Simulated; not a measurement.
# Quasiparticle gap of CsH (rocksalt (001) film, 5 layers)

Aim: the quasiparticle gap of CsH (rocksalt (001) film, 5 layers), starting from LDA.

Main program and level: unnamed code; LDA, then G0W0 on it, plane waves, PAW.

### 1. Set-up

The cell holds 10 atoms: 5 Cs and 5 H. Cell: a = 4.509 Å, b = 4.509 Å, c = 52.700 Å, α = 90.0°, β = 90.0°, γ = 90.0°. It derives from CsH. Vacuum lies along c.

The start is a generated structure, not a measured one. Spin-orbit coupling is left out unless a step names it. The Coulomb interaction is cut off across the vacuum.

### 2. Relaxing the structure

A relaxation at this level of theory: leftover forces would pass straight into the levels.

This step: DFT, LDA, plane waves, PAW; PAW set soft_1.

Contents of input.yaml:

```yaml
crystal:
  lattice:
    - [4.5085128368, 0.0, 0.0]
    - [0.0, 4.5085128368, 0.0]
    - [0.0, 0.0, 52.7]
  atoms:
    - { symbol: Cs, position: [0.0, 0.0, 0.3790132827] }
    - { symbol: H, position: [0.5, 0.5, 0.3790132827] }
    - { symbol: Cs, position: [0.5, 0.5, 0.4395066413] }
    - { symbol: H, position: [0.0, 0.0, 0.4395066413] }
    - { symbol: Cs, position: [0.0, 0.0, 0.5] }
    - { symbol: H, position: [0.5, 0.5, 0.5] }
    - { symbol: Cs, position: [0.5, 0.5, 0.5604933587] }
    - { symbol: H, position: [0.0, 0.0, 0.5604933587] }
    - { symbol: Cs, position: [0.0, 0.0, 0.6209867173] }
    - { symbol: H, position: [0.5, 0.5, 0.6209867173] }
  periodic: [true, true, false]
kpoints:
  mp_grid: { grid: [6, 6, 1] }
hamiltonian:
  xc: lda
  pseudopotentials: { kind: paw, paw: { folder: soft_1 }, xc_functional: pbe }
scf:
  occupations: { method: fermi_dirac, width: 0.02 }
relax:
  f_tol: 0.02
  max_steps: 100
```

Command:

```
> dft run input.yaml --threads 2 --pin off --max-ram 92160MiB --backend cuda --events-out ev --progress --plain --runs-dir out --devices 1 --max-vram 13GiB
```

Numbers of over 12 decimals in the logs are rounded to 6 here.

Log:

```text
GPUs: using 1 of 1 available (devices: 1).
Engine: dft, x86_64-unknown-linux-gnu
Pseudopotentials: kind: paw
Pseudopotential: Cs, paw, valence charge 9, recommended cutoff 420 eV (normal), soft_1/Cs.paw
Pseudopotential: H, paw, valence charge 1, recommended cutoff 420 eV (normal), soft_1/H.paw
Functional definition: SPW92
  exchange = slater_x
  correlation = pw_c
device memory: the entry about to start is reckoned to put 3.9 GiB on a device that reports 37.3 GiB free (of which the cap on the GPU budget leaves the run 13.0 GiB)
GPU FFT provider: cuFFT
GPU libraries: cuBLAS 13.8.2, cuFFT 12.4.0, cuSOLVER 12.3.4
Crystal: 10 atoms, lattice volume = 1071.216 Å³
Basis set: ecut = 420 eV, 20993 PW (Γ)
Bands: 35, of which v1, the nominal top of the filled ones, is band 25 counted from 1 (24 counted from 0)
Symmetry: 16 space group operations
Space group: P4/mmm (ITA 123), of the structure as read, at distance tolerance 1.0e-4 Å
k-points: 10 of 36
Non-local potential: Cs, projectors of the file, l = 0: 3, l = 1: 2, l = 2: 2, l = 3: 2
Non-local potential: H, projectors of the file, l = 0: 2, l = 1: 1
PAW form: soft (Blöchl's): semilocal exchange-correlation on the pseudo side does not see the compensation charge
PAW frozen core: Cs, regenerated for the run's functional, and the local potential with it (the file was generated under x = pbe(κ = 0.804, μ = 0.219515), c = pbe(β = 0.066725))
PAW one-centre angular grid: Cs, 194 points (default); XC on 64 Gauss nodes
PAW one-centre angular grid: H, 110 points (default); XC on 64 Gauss nodes
Initial density: superposition of atomic densities (neutral atoms: chi_scale 0, normalization atom)
Initial wavefunctions: pseudopotential atomic-orbital guess
GPU buffer pool allocated for 368640 grid points (all kernels)
GPU transforms: local potential and band sums: pruned to the plane-wave sphere, on 32×32×360
Functional: x = slater, c = lda
SCF iter   1: F=—  HF=-27608.715050 eV  |F-HF|=—  |Δ(HF+E_count)|=         —  Δρ=2.28e-2  dr2=1.08e1  ethr=3.10e-3  ⟨swp⟩=24.2  Hψ=3626  notcnv=0
preconditioner: auto → Resta (q_TF=auto, 1.637 Å⁻¹)  ε∞=1.5  [insulator: Δε(μ)=3.594 eV  Ē_g=10.040 eV  σ=0.020 eV  W_gap=1.00  n_scr=86 (ndim 8)  ℏωp=7.2 eV  f_vac=0.639  D(μ)=0.00/eV (n_scr^D=0)  ε∞_Penn≈1.5  vacuum switching on, ρ_ref=7.3e-3 e/Å³]
SCF iter   2: F=—  HF=-27604.775696 eV  |F-HF|=—  |Δ(HF+E_count)|=    3.94e0  Δρ=4.97e-3  dr2=7.36e-1  ethr=3.10e-3  ⟨swp⟩=3.8  Hψ=814  notcnv=0  defer=45
SCF iter   3: F=—  HF=-27604.599075 eV  |F-HF|=—  |Δ(HF+E_count)|=   1.77e-1  Δρ=2.54e-3  dr2=5.21e-2  ethr=1.47e-3  ⟨swp⟩=2.7  Hψ=567  notcnv=0  defer=45
SCF iter   4: F=—  HF=-27604.606967 eV  |F-HF|=—  |Δ(HF+E_count)|=   7.89e-3  Δρ=4.74e-4  dr2=7.74e-3  ethr=1.04e-4  ⟨swp⟩=4.4  Hψ=643  notcnv=0  defer=47
SCF iter   5: F=—  HF=-27604.605389 eV  |F-HF|=—  |Δ(HF+E_count)|=   1.58e-3  Δρ=1.35e-4  dr2=4.31e-4  ethr=1.55e-5  ⟨swp⟩=3.6  Hψ=629  notcnv=0  defer=45
SCF iter   6: F=—  HF=-27604.605327 eV  |F-HF|=—  |Δ(HF+E_count)|=   6.27e-5  Δρ=3.53e-5  dr2=1.14e-5  ethr=8.61e-7  ⟨swp⟩=2.6  Hψ=576  notcnv=0  defer=45
SCF iter   7: F=-27604.605335 eV  HF=-27604.605336 eV  |F-HF|=1.63e-6  |Δ(HF+E_count)|=   9.49e-6  Δρ=9.50e-6  dr2=2.56e-6  ethr=2.00e-8  ⟨swp⟩=5.1  Hψ=1301  notcnv=0
SCF 1 converged in 7 iterations: F = -27604.605335 eV  dr2 = 2.56e-6
  greatest PAW one-centre occupation: 0.928 electrons in one spin orbital (limit 2), on the Cs atom at site 6 (counted from 0), in its partial waves of l = 0
relax step   1: F+E_penalty+E_count = -27604.60533452 eV  Δ(F+E_penalty+E_count) = +0.000e0 eV  max|allowed force component| = 1.229e-1 eV/Å  Δτ_max = 0.0000 Å  (7 SCF iters, dr2 threshold 1.00e-5 eV, accepted)
[...]
relax step   2: F+E_penalty+E_count = -27604.65412917 eV  Δ(F+E_penalty+E_count) = -4.879e-2 eV  max|allowed force component| = 7.229e-2 eV/Å  Δτ_max = 0.1912 Å  (6 SCF iters, dr2 threshold 9.45e-7 eV, accepted)
[...]
relax step   3: F+E_penalty+E_count = -27604.66953841 eV  Δ(F+E_penalty+E_count) = -1.541e-2 eV  max|allowed force component| = 5.743e-2 eV/Å  Δτ_max = 0.1741 Å  (7 SCF iters, accepted)
[...]
relax step   4: F+E_penalty+E_count = -27604.67530496 eV  Δ(F+E_penalty+E_count) = -5.767e-3 eV  max|allowed force component| = 2.169e-2 eV/Å  Δτ_max = 0.1097 Å  (6 SCF iters, dr2 threshold 1.14e-6 eV, accepted)
[...]
relax step   5: F+E_penalty+E_count = -27604.67606314 eV  Δ(F+E_penalty+E_count) = -7.582e-4 eV  max|allowed force component| = 2.607e-3 eV/Å  Δτ_max = 0.0226 Å  (6 SCF iters, accepted)
SCF converged after 6 iterations
Free energy (F): -27604.676063 eV
Harris-Foulkes:  -27604.676063 eV  (|F-HF|=5.73e-9)
Internal energy: -27604.676063 eV  (E = F + TS)
E sigma→0 (E₀):  -27604.676063 eV
Fermi energy:    -2.340340 eV
--- Per-component energies (eV) ---
  E_band       = -640.639706
  E_kinetic    = 782.561273
  E_local      = -92563.725533  (includes V_loc(G=0)·N_el)
  E_nonlocal   = 127.630570
  E_hartree    = 45904.085262
  E_xc         = -932.926593
  E_vxc        = -744.618319  (∫ρ·V_xc dr)
  E_paw        = -24484.677663  (= ΣΔE_a)
  E_vpaw       = -50.657060  (= ΣTr[D̂ρ^β])
  E_aug_tail   = -0.004014  (compensation charges beyond the density's cutoff)
  E_ewald      = 43561.027837
  E_core_change = 1.352799  (= ΣΔE_core)
  E_smearing   = -0.000000  (= −TS)
  E_closure    = -0.000000  (closes the sum)
  Σ components = -27604.676063   (vs F -27604.676063, Δ=0.00e0)
--- Forces (eV/Å), atoms counted from 1 ---
  atom   1  Cs     0.00000000     0.00000000    -0.00105303
  atom   2  H      0.00000000     0.00000000    -0.00260655
  atom   3  Cs     0.00000000     0.00000000    -0.00199734
  atom   4  H      0.00000000     0.00000000    -0.00042277
  atom   5  Cs    -0.00000000     0.00000000     0.00000000
  atom   6  H      0.00000000    -0.00000000     0.00000000
  atom   7  Cs     0.00000000     0.00000000     0.00199734
  atom   8  H      0.00000000     0.00000000     0.00042277
  atom   9  Cs     0.00000000     0.00000000     0.00105303
  atom  10  H      0.00000000     0.00000000     0.00260655
  max |Σ_I F_I| component: 8.67e-19 eV/Å
--- Relaxed structure (5 steps of the walk, 5 accepted, 0 SCFs on fresh bases) ---
  F+E_penalty+E_count = -27604.67606314 eV   max|allowed force component| = 2.607e-3 eV/Å
  cell:  # Å, volume = 1071.2165 Å³
    - [4.5085128368, 0.0, 0.0]
    - [0.0, 4.5085128368, 0.0]
    - [0.0, 0.0, 52.7]
  atoms:
    - { symbol: Cs, position: [0, 0, 0.385145] }
    - { symbol: H, position: [0.5, 0.5, 0.386237] }
    - { symbol: Cs, position: [0.5, 0.5, 0.442670] }
    - { symbol: H, position: [0, 0, 0.441936] }
    - { symbol: Cs, position: [0, 0, 0.5] }
    - { symbol: H, position: [0.5, 0.5, 0.5] }
    - { symbol: Cs, position: [0.5, 0.5, 0.557330] }
    - { symbol: H, position: [0, 0, 0.558064] }
    - { symbol: Cs, position: [0, 0, 0.614855] }
    - { symbol: H, position: [0.5, 0.5, 0.613763] }
```

Run time: 15 s. Hardware: 1 × NVIDIA H100 80GB HBM3 (shared by 6 runs) with 2 threads of AMD EPYC 7R13 (Zen 3), shared host; peak memory 1.1 GiB; 23 s of CPU time.

The steps of the relaxation:

| step | energy less that of the first step (eV) | largest force component (eV/Å) |
| --- | --- | --- |
| 1 | 0.0000 | 0.1229 |
| 2 | -0.0488 | 0.0723 |
| 3 | -0.0642 | 0.0574 |
| 4 | -0.0700 | 0.0217 |
| 5 | -0.0707 | 0.0026 |

Forces are held to the 16 operations that the run works with; a distortion that breaks them can't arise in this run.

The atoms that moved most (Å):

| atom | dx | dy | dz | length |
| --- | --- | --- | --- | --- |
| H2 | 0.000 | 0.000 | 0.381 | 0.381 |
| H10 | 0.000 | 0.000 | -0.381 | 0.381 |
| Cs9 | 0.000 | 0.000 | -0.323 | 0.323 |
| Cs1 | 0.000 | 0.000 | 0.323 | 0.323 |
| Cs3 | 0.000 | 0.000 | 0.167 | 0.167 |
| Cs7 | 0.000 | 0.000 | -0.167 | 0.167 |
| H4 | 0.000 | 0.000 | 0.128 | 0.128 |
| H8 | 0.000 | 0.000 | -0.128 | 0.128 |

### 3. Bands along the symmetry lines

The cheap functional maps the bands first; the places of the edges decide which points the dearer methods must see.

The cell differs from the one that the last finished run ended in (c 52.700 → 47.400 Å).

Contents of input.yaml:

```yaml
crystal:
  lattice:
    - [4.5085128368, 0.0, 0.0]
    - [0.0, 4.5085128368, 0.0]
    - [0.0, 0.0, 47.4]
  atoms:
    - { symbol: Cs, position: [0.0, 0.0, 0.3723029353] }
    - { symbol: H, position: [0.5, 0.5, 0.3735165359] }
    - { symbol: Cs, position: [0.5, 0.5, 0.4362594546] }
    - { symbol: H, position: [0.0, 0.0, 0.4354435434] }
    - { symbol: Cs, position: [0.0, 0.0, 0.5] }
    - { symbol: H, position: [0.5, 0.5, 0.5] }
    - { symbol: Cs, position: [0.5, 0.5, 0.5637405454] }
    - { symbol: H, position: [0.0, 0.0, 0.5645564566] }
    - { symbol: Cs, position: [0.0, 0.0, 0.6276970647] }
    - { symbol: H, position: [0.5, 0.5, 0.6264834641] }
  periodic: [true, true, false]
kpoints:
  mp_grid: { grid: [4, 4, 1] }
  band_path:
    path: [[0, 0, 0], [0.5, 0, 0], [0.5, 0.5, 0], [0, 0.5, 0], [0, 0, 0]]
    npoints: 10
hamiltonian:
  xc: lda
  pseudopotentials: { kind: paw, paw: { folder: soft_1 }, xc_functional: pbe }
scf:
  occupations: { method: fermi_dirac, width: 0.02 }
  n_extra_bands: 7
output:
  eigenvalues: true
  forces: true
  stress: true
  write_density: true
  write_potential: true
  elf: true
  volumetric_format: npy
```

Log:

```text
[...]
GPUs: using 1 of 1 available (devices: 1).
[...]
GPU FFT provider: cuFFT
GPU libraries: cuBLAS 13.8.2, cuFFT 12.4.0, cuSOLVER 12.3.4
Crystal: 10 atoms, lattice volume = 963.485 Å³
Basis set: ecut = 420 eV, 18927 PW (Γ)
Bands: 32, of which v1, the nominal top of the filled ones, is band 25 counted from 1 (24 counted from 0)
Symmetry: 16 space group operations
[...]
k-points: 6 of 16
[...]
GPU buffer pool allocated for 327680 grid points (all kernels)
[...]
SCF iter   1: F=—  HF=-27608.922140 eV  |F-HF|=—  |Δ(HF+E_count)|=         —  Δρ=2.45e-2  dr2=1.10e1  ethr=3.10e-3  ⟨swp⟩=26.0  Hψ=2010  notcnv=0
[...]
SCF iter   9: F=-27604.672784 eV  HF=-27604.672784 eV  |F-HF|=5.93e-9  |Δ(HF+E_count)|=   4.29e-8  Δρ=8.01e-7  dr2=1.04e-8  ethr=2.00e-10  ⟨swp⟩=28.5  Hψ=2113  notcnv=0
SCF 1 converged in 9 iterations: F = -27604.672784 eV  dr2 = 1.04e-8
[...]
NSCF: frozen V_eff on 41 k-points
WARN: The output density's exchange-correlation potential varies sharply where the density is thin. Do not read a vacuum level from v_tot or v_xc, or from such a field of the output density. On a cell that repeats whose density bears no net charge and no dipole along the vacuum's axis use v_es (v_loc + v_h of the components); under efield.dipole_correction with no amplitude use v_es + v_field, which holds any externa [...]
SCF converged after 9 iterations
Free energy (F): -27604.672784 eV
[...]
Internal energy: -27604.672784 eV  (E = F + TS)
E sigma→0 (E₀):  -27604.672784 eV
Fermi energy:    -2.338858 eV
[...]
--- Forces (eV/Å), atoms counted from 1 ---
  atom   1  Cs     0.00000000     0.00000000    -0.00180404
  atom   2  H      0.00000000     0.00000000    -0.00175173
  atom   3  Cs     0.00000000     0.00000000    -0.00165320
  atom   4  H      0.00000000     0.00000000    -0.00081951
  atom   5  Cs    -0.00000000     0.00000000     0.00000000
  atom   6  H      0.00000000    -0.00000000     0.00000000
  atom   7  Cs     0.00000000     0.00000000     0.00165320
  atom   8  H      0.00000000     0.00000000     0.00081951
  atom   9  Cs     0.00000000     0.00000000     0.00180404
  atom  10  H      0.00000000     0.00000000     0.00175173
  max |Σ_I F_I| component: 4.93e-31 eV/Å
--- 2D stress c σ (N/m, compression-positive) ---
       -2.224773       0.000000       0.000000
        0.000000      -2.224773       0.000000
        0.000000       0.000000       0.000000
  P = ½ c Tr σ = -2.2248 N/m
--- Band table (eV; the first three rows and the last of 6) ---
  k-point 0: bands = [... 21 lower, -4.7763, -4.6605, -4.4156, -4.3959, -0.7327 (-0.7340°), -0.7323 (-0.7336°), -0.6274 (-0.6274°), -0.2614 (-0.2613°), ... 3 higher]
  k-point 1: bands = [... 21 lower, -4.2570, -4.2553, -3.9762, -3.9164, -0.6939 (-0.6939°), -0.6289 (-0.6291°), -0.4689 (-0.4689°), -0.1984 (-0.1992°), ... 3 higher]
  k-point 2: bands = [... 21 lower, -3.8735, -3.6053, -3.4793, -3.3149, -1.3587, -1.3291, -0.8780, -0.8336, ... 3 higher]
  k-point 5: bands = [... 21 lower, -4.6177, -4.3302, -4.2164, -4.0598, -0.4301, -0.4301, -0.0105, -0.0105, ... 3 higher]
  ° read free of the cell's end (the report's vacuum.weakly_bound_levels)
```

Elapsed: 11 s, on 1 × NVIDIA H100 80GB HBM3 (shared by 6 runs) with 2 threads; peak memory 1.1 GiB; 14 s of CPU time.

The column dr2 measures how far the density is from self-consistency, as an energy; F and HF (Harris–Foulkes) agree once it is small.

This step gave:

```yaml
filled_bands: 25
gap: 1.956 eV
valence_top_at: X
conduction_bottom_at: X
least_direct_gap: 1.956 eV
cell_height: 47.40 Å
thickness_between_outer_atoms: 12.11 Å
ionisation_potential_top_face: 3.315 eV
electron_affinity_top_face: 1.359 eV
```

The gap is direct, at (0.500, 0.000, 0.000).

The electronic bands at the labelled points (eV, zero at the top of the highest nominally filled band):

| point | band 22 | band 23 | band 24 | band 25 | band 26 | band 27 | band 28 | band 29 |
| --- | --- | --- | --- | --- | --- | --- | --- | --- |
| Γ | -1.46 | -1.35 | -1.10 | -1.08 | 2.58 | 2.58 | 2.69 | 3.05 |
| halfway | -0.94 | -0.94 | -0.66 | -0.60 | 2.62 | 2.69 | 2.85 | 3.12 |
| X | -0.56 | -0.29 | -0.16 | 0.00 | 1.96 | 1.99 | 2.44 | 2.48 |
| halfway | -0.95 | -0.68 | -0.56 | -0.40 | 2.74 | 2.78 | 3.06 | 3.11 |
| S | -1.30 | -1.02 | -0.90 | -0.74 | 2.88 | 2.88 | 3.30 | 3.30 |
| halfway | -0.95 | -0.68 | -0.56 | -0.40 | 2.74 | 2.78 | 3.06 | 3.11 |
| Y | -0.56 | -0.29 | -0.16 | 0.00 | 1.96 | 1.99 | 2.44 | 2.48 |
| halfway | -0.94 | -0.94 | -0.66 | -0.60 | 2.62 | 2.69 | 2.85 | 3.12 |
| Γ | -1.46 | -1.35 | -1.10 | -1.08 | 2.58 | 2.58 | 2.69 | 3.05 |

Electrostatic potential energy in the ca plane at fractional y = 0.000, with atoms of Cs and H within 0.2 Å of it. With pseudopotentials it is smooth inside the atoms' cores, unlike the true potential.

Values in eV, 7 rows by 16 columns, each cell a mean:
```
  0   0   0   0   0  -1  -3 -24 -27  -7  -2  -6  -1 -23 -27  -8
  0   0   0   0   0   0  -2 -11 -14  -2   1   1  -1 -10 -15  -3
  0   0   0   0   0   0   0  -2  -2  -1   0   0   0  -2  -2  -1
  0   0   0   0   0   0   0  -1  -1   0   0  -1   0  -1  -1  -1
  0   0   0   0   0   0  -1  -3  -4  -1   0   0   0  -3  -4  -1
  0   0   0   0   0   0  -2 -16 -20  -3   1   1  -1 -15 -21  -4
  0   0   0   0   0  -1  -4 -25 -27  -8  -4 -11  -2 -24 -27  -9
```
Columns run along c (16.0 Å, from fractional 0.20 to 0.54 of the cell; values clipped at the 3rd and 97th percentile), rows up along a (4.5 Å). Atoms in or near the plane, at fractional coordinates: Cs at (0.37, 0.00), H at (0.44, 0.00), Cs at (0.50, 0.00).

Valence density in the ca plane at fractional y = 0.000, with atoms of Cs and H within 0.2 Å of it. It is the smooth field of the valence electrons, not physical close to the nuclei.

Ten even steps from '0' (-0.3 e/Å³) to '9' (1.2 e/Å³), each cell a mean:
```
11111111111111111225863784223475322368448732
11111111111111111224799863222333222258998532
11111111111111111122456532222222222234554322
11111111111111111122223222222222222222332222
11111111111111111111222221111222111122222211
11111111111111111111122111111111111111221111
11111111111111111111122211111122111112222111
11111111111111111112222222112222211222222221
11111111111111111122334322222222222223443222
11111111111111111223578753222222222246886422
11111111111111111224886874222344222369778632
11111111111111111236840585223596322378117742
```
Columns run along c (16.0 Å, from fractional 0.20 to 0.54 of the cell), rows up along a (4.5 Å). Atoms in or near the plane, at fractional coordinates: Cs at (0.37, 0.00), H at (0.44, 0.00), Cs at (0.50, 0.00).

[end of part 1 of 2]

[Paths, hosts, dates, memory and timing lines, banners, echoed tables and standing remarks are left out of the program output.]

[Logs are printed without paths, hosts, clocks, repeated set-up lines and the standing remarks that a program may print on its own settings, such as how far it seeks lower states.]

[Runs of the session that timed out or met a known fault of the program may be left out.]

[Cells called generated may have been cut or substituted from an entry of the Crystallography Open Database or the Materials Project.]

[Hosts, paths, dates, database ids (printed as entryN), source tags and the programs' standing remarks are cut or masked in the printed files.]
